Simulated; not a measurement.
# Simulated STM of Pd(221), part 2 of 2

Aim: Tersoff-Hamann images and vacuum spectra of Pd(221).

Plane-wave DFT, PBE, built-in PAW (the session's first sound run).

So far, work function, upper face (eV): step 2 (relaxation) 5.01; step 3 (band densities for the images) 5.02.

### Step 5. A changed input

Another changed input: it repeats the earlier run that gave the images with scf.lower_state_search to light and basis.ecutwfc to 58.8 Ry; its output block differs too.

input.yaml reads:

```yaml
crystal:
  lattice:
    - [2.75064538, 0.0, 0.0]
    - [0.0, 8.25193614, 0.0]
    - [0.0, 0.0, 25.4283333333]
  atoms:
    - { symbol: Pd, position: [0.5, 0.83333333, 0.3342727928] }
    - { symbol: Pd, position: [0.0, 0.11111111, 0.3597692862] }
    - { symbol: Pd, position: [0.5, 0.38888889, 0.3852657796] }
    - { symbol: Pd, position: [0.0, 0.66666667, 0.4107622731] }
    - { symbol: Pd, position: [0.5, 0.9448292629, 0.4386874812] }
    - { symbol: Pd, position: [0.0, 0.2259582042, 0.4645665859] }
    - { symbol: Pd, position: [0.5, 0.5068863267, 0.4896575332] }
    - { symbol: Pd, position: [0.0, 0.7812350389, 0.5176679489] }
    - { symbol: Pd, position: [0.5, 0.0600084102, 0.5424969754] }
    - { symbol: Pd, position: [0.0, 0.3423048571, 0.567576754] }
    - { symbol: Pd, position: [0.5, 0.6239269067, 0.5972968467] }
    - { symbol: Pd, position: [0.0, 0.8975483745, 0.6229780193] }
    - { symbol: Pd, position: [0.5, 0.1703876583, 0.6465671237] }
    - { symbol: Pd, position: [0.0, 0.4463035716, 0.6697295825] }
kpoints:
  mp_grid: { grid: [22, 8, 1] }
hamiltonian:
  xc: pbe
scf:
  occupations: { method: fermi_dirac, width: 0.05 }
  convergence: { dr2_threshold: 1.0e-09 }
  n_extra_bands: 28
  lower_state_search: light
efield:
  axis: 3
  dipole_correction: true
  ramp_position: 0.97
  ramp_width: 0.06
output:
  band_densities: [{ e_range: [-0.7, 0] }, { e_range: [0, 0.7] }]
  write_potential: true
  write_density: true
  volumetric_format: npy
basis:
  ecutwfc: "58.8 Ry"
```

Started as:

```bash
dft run input.yaml --threads 4 --pin off --max-ram 6144MiB --backend cpu --events-out ev --progress --plain --runs-dir out
```

Wall time 13 min (4 threads of Arm Neoverse V1, shared host); peak memory 5.7 GiB; 49 min of CPU time.

This step gave:

| Property | Result |
| --- | --- |
| energy at zero smearing | -97615.6303 eV |
| work function, upper face | 5.024 eV |
| dipole along the normal | -0.001290 e·Å |
| decay constant at -0.7 V | 1.263 Å⁻¹ |

Tip height over the top atom over a1 and a2. Constant current at the density 3.507e-04 e/Å^3, sample bias -0.7 V.

Ten even steps from '_' (1.60 Å) to '@' (2.92 Å):
```
::::::::::::::::::::::::::::::::::::::::::::::::::::::
::::::::........................................::::::
......................................................
................________________________..............
..........____________________________________........
......____________________________________________....
................________________________..............
::::::::::::::::::::::............::::::::::::::::::::
==================--------------------================
**************++++++++++++++++++++++++++++************
####################****************##################
%%%%%%%%%%%%%%%%%%%%################%%%%%%%%%%%%%%%%%%
@@@@@@@@@@@@@@%%%%%%%%%%%%%%%%%%%%%%%%%%%%@@@@@@@@@@@@
@@@@@@@@@@@@@@@@@@@@@@@@%%%%%%%%@@@@@@@@@@@@@@@@@@@@@@
@@@@@@@@@@@@@@@@@@@@@@@@@@@@@@@@@@@@@@@@@@@@@@@@@@@@@@
@@@@@@@@@@@@@@@@@@@@@@@@@@@@@@@@@@@@@@@@@@@@@@@@@@@@@@
@@@@@@@@@@@@@@@@@@@@%%%%%%%%%%%%%%%%@@@@@@@@@@@@@@@@@@
@@@@@@@@%%%%%%%%%%%%%%%%%%%%%%%%%%%%%%%%%%%%%%%%@@@@@@
%%%%%%%%%%%%%%%%########################%%%%%%%%%%%%%%
######################################################
******************************************************
++++++++++++********************************++++++++++
++++++++++++++++++++++++++++++++++++++++++++++++++++++
==========++++++++++++++++++++++++++++++++++++========
======================++++++++++++====================
----------------========================--------------
::::::::::------------------------------------::::::::
```
Columns: a1 from 0 to 0.963; rows upwards: a2 from 0 to 0.975.

Tip height over the top atom over a1 and a2. Constant current at the density 3.050e-04 e/Å^3, sample bias +0.7 V.

Ten even steps from '_' (1.58 Å) to '@' (2.95 Å):
```
......................................................
______________________________________________________
______________________________________________________
______________________________________________________
______________________________________________________
______________________________________________________
......................................................
----------------::::::::::::::::::::::::--------------
++++++============================================++++
********************++++++++++++++++******************
######################################################
%%%%%%%%%%%%%%%%%%%%%%%%%%%%%%%%%%%%%%%%%%%%%%%%%%%%%%
@@@@@@@@@@@@@@@@@@%%%%%%%%%%%%%%%%%%%%@@@@@@@@@@@@@@@@
@@@@@@@@@@@@@@@@@@@@@@@@@@@@@@@@@@@@@@@@@@@@@@@@@@@@@@
@@@@@@@@@@@@@@@@@@@@@@@@@@@@@@@@@@@@@@@@@@@@@@@@@@@@@@
@@@@@@@@@@@@@@@@@@@@@@@@@@@@@@@@@@@@@@@@@@@@@@@@@@@@@@
@@@@@@@@@@@@@@@@@@@@@@@@@@@@@@@@@@@@@@@@@@@@@@@@@@@@@@
@@@@@@@@@@@@@@%%%%%%%%%%%%%%%%%%%%%%%%%%%%@@@@@@@@@@@@
%%%%%%%%%%%%%%%%%%%%%%%%%%%%%%%%%%%%%%%%%%%%%%%%%%%%%%
######################################################
******************************************************
++++++++++++++++++++++++++++++++++++++++++++++++++++++
============++++++++++++++++++++++++++++++++==========
----================================================--
------------------------------------------------------
::::::::::::::::::::::::::::::::::::::::::::::::::::::
....................::::::::::::::::..................
```
Columns: a1 from 0 to 0.963; rows upwards: a2 from 0 to 0.975.

```
                                      quantity   this run  earlier run  difference
                work function, upper face (eV)      5.024        5.025     -3.7e-4
                 dipole along the normal (e·Å)  -0.001290    -0.001283     -6.7e-6
                decay constant at -0.7 V (Å⁻¹)      1.263        1.264     -3.6e-4
corrugation at -0.7 V, setpoint from 2.5 Å (Å)      1.318        1.317      6.1e-4
                decay constant at +0.7 V (Å⁻¹)      1.140        1.140     -3.7e-4
corrugation at +0.7 V, setpoint from 2.5 Å (Å)      1.374        1.374     -6.1e-5
```

Nothing in the table moves by 0.01 in its unit (for the dipole 0.5 % and 5e-5 e·Å).

### Step 6. Summary of results

| Item | Value |
| --- | --- |
| work function | 5.02 eV |
| filled states, sample bias -0.2 V, setpoint the mean density at 2.5 Å | corrugation 1.3 Å, highest over Pd |
| filled states, sample bias -0.2 V, setpoint the mean density at 4 Å | corrugation 0.93 Å, highest over Pd |
| filled states, sample bias -0.7 V, setpoint the mean density at 2.5 Å | corrugation 1.3 Å, highest over Pd |
| filled states, sample bias -0.7 V, setpoint the mean density at 4 Å | corrugation 0.92 Å, highest over Pd |
| filled states, sample bias -1.5 V, setpoint the mean density at 2.5 Å | corrugation 1.2 Å, highest over Pd |
| filled states, sample bias -1.5 V, setpoint the mean density at 4 Å | corrugation 0.88 Å, highest over Pd |
| empty states, sample bias +0.2 V, setpoint the mean density at 2.5 Å | corrugation 1.2 Å, highest over Pd |
| empty states, sample bias +0.2 V, setpoint the mean density at 4 Å | corrugation 0.88 Å, highest over Pd |
| empty states, sample bias +0.7 V, setpoint the mean density at 2.5 Å | corrugation 1.4 Å, highest over Pd |
| empty states, sample bias +0.7 V, setpoint the mean density at 4 Å | corrugation 1.1 Å, highest over Pd |
| empty states, sample bias +1.5 V, setpoint the mean density at 2.5 Å | corrugation 1.2 Å, highest over Pd |
| empty states, sample bias +1.5 V, setpoint the mean density at 4 Å | corrugation 0.82 Å, highest over Pd |

What this shows: The bright spots lie over Pd in the filled states and over Pd in the empty states, with corrugations from 0.82 to 1.4 Å. Between 3 and 5 Å the density falls as exp(−2κz) with κ from 1.09 to 1.29 Å⁻¹, so the current drops by a factor of 8.8 to 13 per ångström. On this stepped face the corrugation is mostly the profile of the step. The Tersoff-Hamann model takes an s-wave tip and leaves out forces between tip and sample. Images nearer than 3 Å are at the edge of what it can describe. The in-plane cell was held at the value typed in, not relaxed. Spin-orbit coupling is left out, which matters for the bands of elements this heavy.

[Logs are printed without paths, hosts, clocks, repeated set-up lines and the standing remarks that a program may print on its own settings, such as how far it seeks lower states.]

[Hosts, paths, dates, database ids (printed as entryN), source tags and the programs' standing remarks are cut or masked in the printed files.]
